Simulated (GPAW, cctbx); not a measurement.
## Bonding in CdPb as X-rays see it

Question: by how much does bonding change the X-ray structure factors of CdPb, how firmly does DFT give the change, and what does a routine refinement make of it?

The cell comes from substitution in a known structure type and wasn't matched to any measured phase. All numbers below are calculated.

## 1. Find the equilibrium geometry

The density hangs on the geometry, so cell and atoms are relaxed first, with the symmetry held. The cutoff is set higher than for the density because stress converges slowly with plane waves.

Settings: GPAW 26.7.0, PBE, 570 eV, 5×5×4 k-points (along the axes of the calculation cell), Fermi–Dirac width 0.1 eV, BFGS to 0.03 eV/Å.

```text
cell
1.0
     3.538000000    0.000000000    0.000000000
     0.000000000    3.538000000    0.000000000
     0.000000000    0.000000000    4.681000000
Pb Cd
1 1
Direct
0.000000000 0.000000000 0.000000000
0.500000000 0.500000000 0.500000000
```

```console
$ OMP_NUM_THREADS=1 mpirun -n 4 gpaw python run.py > gpaw.log
```

```text
BFGS:    0       -4.583935        0.352683
BFGS:    1       -4.587868        0.316189
BFGS:    2       -4.599489        0.062146
BFGS:    3       -4.599721        0.057709
BFGS:    4       -4.599853        0.064247
BFGS:    5       -4.600555        0.075823
BFGS:    6       -4.601052        0.060394
BFGS:    7       -4.601423        0.022345
cell  3.5176 3.5176 4.5062  90.00 90.00 90.00
volume 55.759 A^3, largest force 0.000 eV/A, largest stress 0.13 GPa
```

After 7 steps the volume has changed by -4.8 % and the energy by -0.017 eV; the largest stress left is 0.13 GPa. It took 19 s on 4 cores of Intel(R) Xeon(R) Platinum 8488C (Sapphire Rapids) (shared host), peak memory 0.81 GiB.

Relaxed structure: P4/mmm (no. 123), a = 3.5176 Å, b = 3.5176 Å, c = 4.5062 Å, α = 90.00°, β = 90.00°, γ = 90.00°.

```csv
atom,mult.,x,y,z
Pb1,1,0,0,0
Cd1,1,1/2,1/2,1/2
```

## 2. Density and charge transfer

X-rays see the whole electron density, so the PAW density is rebuilt with its core regions. Subtracting spherical free atoms from the same code cancels the cores and leaves the deformation density Δρ, the part due to bonding.

Settings: PBE, 450 eV, 7×7×5 k-points (along the axes of the calculation cell), Fermi–Dirac width 0.1 eV; primitive cell of 2 atoms.

```console
$ OMP_NUM_THREADS=1 mpirun -n 4 gpaw python run.py > gpaw.log
```

```text
|iter:   1|       0s |   -4.739283 | -0.34 |       |
|iter:   2|       0s |   -4.721496 | -2.27 | -1.57 |
|iter:   3|       1s |   -4.647871 | -2.05 | -1.61 |
...
|iter:   6|       1s |   -4.646390c| -5.51 | -3.17 |
|iter:   7|       2s |   -4.646395c| -6.38 | -3.86 |
|iter:   8|       2s |   -4.646396c| -7.44c| -4.57c|
```

```text
grid (36, 36, 48)  electrons 130.000  moved by bonding 0.256 e
deformation density beyond 0.5 A of the nuclei: max 0.019, min -0.050 e/A^3
atom        x       y       z   Voronoi charge  moment
Pb1    0.0000  0.0000  0.0000     -0.058       0.00
Cd2    0.5000  0.5000  0.5000      0.058       0.00
mean inner potential of superposed free atoms 18.953 V
total magnetic moment 0.000 muB
```

Deformation density in a plane through the shortest contact of the Pb atom at the origin, in 0.01 e/Å³ (clipped at ±99); x from -1.6 to 5.0 Å, y from 2.4 down to -2.4 Å:

```text
  0   0   0  -2  -4  -4  -1   0   1   0   0  -1  -2  -2  -1   0
  0   0   0   0   0   0   0   0   0   0   0   1   1   0   0   0
  0   0   0   1   1   1   1   0   0   0   1   1   1   1   0   0
  0   0   0   0   0   0   0   0   0   0   0  -1   0   0   0   0
  1   0  -1  -2  -1  -2   0   0   0  -1  -3  -5  -5  -2   0   1
  1   0  -1  -1   .   0  -1   1   1  -2  -3   .   1  -5  -1   1
  1   0   0   .   .   0  -1   1   1  -3   0   .   .  -3  -1   1
  1   0  -1  -1   .   0  -1   1   1  -2  -3   .   1  -5  -1   1
  1   0  -1  -1  -1  -2   0   0   0  -1  -3  -5  -5  -2   0   1
  0   0   0   0   0   0   0   0   0   0   0  -1  -1   0   0   0
  0   0   1   1   1   1   0   0   0   1   1   1   1   1   0   0
  0   0   0   0   0   0   0   0   0   0   0   1   1   0   0   0
  0  -1  -3  -4  -2  -1   0   0   0  -1  -2  -2  -1   0   0   0
```

Atoms in or within 0.15 Å of the plane: Pb (0.0, 0.0), Cd (3.4, 0.0) Å. Dots mark points within about 0.45 Å of a nucleus; large values next to them are atomic features.

Pb gains most (-0.06 e) and Cd loses most (+0.06 e), as electronegativity suggests. Along the shortest contact from the Pb atom at the map's origin, Pb–Cd at 3.36 Å, Δρ is +0.01 e/Å³ at the midpoint: little piles up between the atoms, as is usual in a metallic crystal, which this run finds. Point values carry grid noise of about 0.01 e/Å³. The run needed 8 iterations, 6.1 s.

## 3. From the density to structure factors

The Fourier components of Δρ, added to those of the free atoms, give the static X-ray structure factors; the Mott–Bethe relation turns them into the Fourier components V of the potential that fast electrons feel.

```text
static structure factors of the conventional cell: F in electrons, V (Mott-Bethe) in volts
   h  k  l      d  |F| table  |F| free   |F| DFT   change   |V| free  |V| DFT  change %
   0  0  1  4.5062    32.582    32.470    32.554    0.084     2.555    2.414     -5.5
   1  0  0  3.5176    31.895    31.827    31.898    0.072     2.211    2.138     -3.3
   1  0  1  2.7728   111.255   111.189   111.070   -0.120    11.889   11.964      0.6
   1  1  0  2.4873   108.320   108.246   108.117   -0.129    11.064   11.129      0.6
   0  0  2  2.2531   105.389   105.312   105.203   -0.109    10.303   10.348      0.4
   1  1  1  2.1776    29.958    29.995    30.015    0.020     1.561    1.553     -0.5
   1  0  2  1.8973    29.231    29.276    29.279    0.003     1.398    1.397     -0.1
   2  0  0  1.7588    96.975    96.912    96.942    0.030     8.414    8.406     -0.1
   1  1  2  1.6699    95.031    94.973    95.029    0.056     8.029    8.016     -0.2
   2  0  1  1.6384    28.349    28.385    28.370   -0.015     1.239    1.242      0.3
   2  1  0  1.5731    28.082    28.112    28.090   -0.022     1.198    1.202      0.4
   0  0  3  1.5021    27.766    27.788    27.762   -0.026     1.152    1.157      0.4
   2  1  1  1.4852    90.442    90.397    90.456    0.059     7.181    7.171     -0.1
   2  0  2  1.3864    87.636    87.599    87.668    0.069     6.700    6.689     -0.2
```

The largest X-ray change is -0.13 e on 110, 0.1 % of |F|. For electrons V goes as (Z − F)/g², so a change of F counts against Z − F, which is small at low angle and wherever the atoms' terms cancel: |V| of 001 moves by -5.5 % (2.56 to 2.41 V) against +0.3 % in |F|. The last three rows still change by up to 0.07 e; the table stops while the angles are still low. The tabulated Hartree–Fock atoms differ from the free DFT atoms by up to 0.11 e, so the choice of reference atom matters too.

## 4. Convergence

Cutoff and k-mesh: one is changed at a time, to find what the result needs.

| run | ΔF 110 (e) | ΔF 101 (e) | ΔF 002 (e) | q(Pb) (e) | moved (e) | time |
| --- | --- | --- | --- | --- | --- | --- |
| 450 eV 7×7×5 | -0.129 | -0.120 | -0.109 | -0.058 | 0.256 | 6.1 s |
| 250 eV 7×7×5 | -0.138 | -0.129 | -0.115 | -0.055 | 0.349 | 4.6 s |
| 350 eV 7×7×5 | -0.133 | -0.123 | -0.112 | -0.057 | 0.267 | 5.2 s |
| 750 eV 7×7×5 | -0.129 | -0.119 | -0.109 | -0.058 | 0.258 | 8.7 s |
| 450 eV 2×2×2 | -0.197 | -0.089 | -0.048 | -0.087 | 0.271 | 5.1 s |
| 450 eV 4×4×3 | -0.098 | -0.122 | -0.116 | -0.038 | 0.240 | 5.1 s |

Within 0.01 e of the base on all three: 250 eV 7×7×5, 350 eV 7×7×5 and 750 eV 7×7×5. The largest error, 0.068 e, comes with 450 eV 2×2×2. The moved charge is off by up to 36 % among these runs. Times are from shared hosts.

## 5. What a spherical-atom refinement makes of it

Routine crystallography fits spherical atoms. To see the bias, intensities are simulated from tabulated atoms plus the DFT change ΔF, so that bonding alone can misfit (1838 reflections of the full sphere, merged to the counts below, to 0.5 Å, 1 % proportional noise plus counting noise, assumed isotropic U as listed, Δρ smeared by the mean U) and refined with cctbx over different ranges.

```csv
range,data,R1,GooF,U Pb1 (true 0.0058),U Cd1 (true 0.0071),largest shift (Å),"Δρ max, min (e/Å³)"
all data,172,0.0026,0.99,0.0058,0.0071,0.0000,"0.37, -0.34"
"low resolution, d > 0.84",45,0.0025,0.93,0.0058,0.0070,0.0000,"0.18, -0.17"
"high order, d < 0.75",111,0.0025,0.96,0.0058,0.0071,0.0000,"0.20, -0.24"
"occupancies free, d > 0.7",72,0.0024,0.96,0.0058,0.0072,0.0000,"0.29, -0.21"
```

With all data GooF is 0.99, so at this noise the bonding hardly shows; the top residual peak lies 2.25 Å from Pb and 2.25 Å from Pb. No U is off by more than 3 s.u. at low resolution. Symmetry fixes every coordinate, so the shifts are zero by construction. With Pb1 held at 1 and the scale free, the other occupancies refine to Cd1 1.002(0.001), within three s.u. of full.

## 6. Answer

Bonding moves 0.26 e in the primitive cell of CdPb and changes the structure factors of the conventional cell in the table above by at most 0.13 e (110, 0.1 %), and among reflections above 2 % of the strongest by up to 0.3 % (001). The shortest bond, Pb–Cd, has Δρ = +0.01 e/Å³ at its midpoint, with no localised bond charge. Within 0.01 e of the base on all three: 250 eV 7×7×5, 350 eV 7×7×5 and 750 eV 7×7×5. The largest error, 0.068 e, comes with 450 eV 2×2×2. The moved charge is off by up to 36 % among these runs. With all data GooF is 0.99, so at this noise the bonding hardly shows. Limits: static density, frozen cores, no spin–orbit coupling.

[Outputs are excerpts: Python notices, other lines and further rows are left out; steps that failed or that the build refused (PBEsol, TPSS) are not shown.]

[Logs are printed without paths, hosts, clocks, repeated set-up lines and the standing remarks that a program may print on its own settings, such as how far it seeks lower states.]
